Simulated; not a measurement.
# Gate voltage at the highest density: IrCl3 monolayer

A layer charged from two gates alike needs a voltage that grows with the carrier density; the slope is e over the total capacitance.

Set-up. Plane waves with PAW datasets (the program's set soft_2), PBE-D3(BJ); isolated slab, charged sheets 4 Å from the outer atoms behind model barriers, atoms held, Fermi-Dirac smearing of 0.02585 eV. The voltage is that of the gates (their mean) against the layer's Fermi level, from the uncharged case, which has a gap of 2.08 eV.

| run | added electrons (10¹³ per cm²) | gate voltage (V) |
| --- | --- | --- |
| run 1 | −1.00 | −1.26 |
| run 2 | −2.00 | −1.58 |
| run 3 | −4.00 | −2.19 |
| run 4 | −7.00 | −3.10 |
| run 5 | −11.00 | ? |

**Question.** What value belongs in the row marked “?”, and how far can the other rows tell?

A least-squares line through the 4 rows shown has slope 0.3060 and intercept −0.9615; no row lies more than 0.01 V off it. The capacitance is 1.602/0.3060 = 5.24 µF/cm², against 4.43 µF/cm² for plates 4 Å apart in vacuum on both sides; it is the larger, as where the added charge has its centre outside the outer atoms (not examined here). The intercept is mostly the shift of the Fermi level from inside the gap to the band edge. At −11.00 it gives 0.3060 × (−11.00) + (−0.9615) = −4.33 V, beyond the rows fitted. Rounding and scatter of the rows alone allow about ±0.019 V there.

The run itself gives −4.31 V: a miss of +0.02 V, or 0.5 % of the value. The capacitance rises a little towards the highest density.

Caveats: The gates are model sheets, not atoms, and low densities sample few k-points. Spin-orbit coupling is left out, which changes the bands of elements this heavy.

Wall times in the study that this comes from, which may hold more runs than are used here (PBE-D3(BJ), IrCl3, 8 atoms, cutoff 420 eV), all on 4 threads of Arm Neoverse V1, shared host:

| run | charge | k-mesh | wall time |
| --- | --- | --- | --- |
| cell relaxation | 0 | 6×6×1 | 50 s |
| SCF, bands and DOS | 0 | 30×30×1 | 4 min |
| SCF | +0.031854 | 30×30×1 | 3.5 min |
| SCF | +0.063706 | 30×30×1 | 3.4 min |
| SCF | +0.127414 | 30×30×1 | 3.3 min |
| SCF | +0.222974 | 30×30×1 | 3.4 min |
| SCF | +0.350386 | 30×30×1 | 3.6 min |
| SCF, bands and DOS | -0.063706 | 30×30×1 | 4.1 min |
| SCF, bands and DOS | -0.19112 | 30×30×1 | 4.3 min |
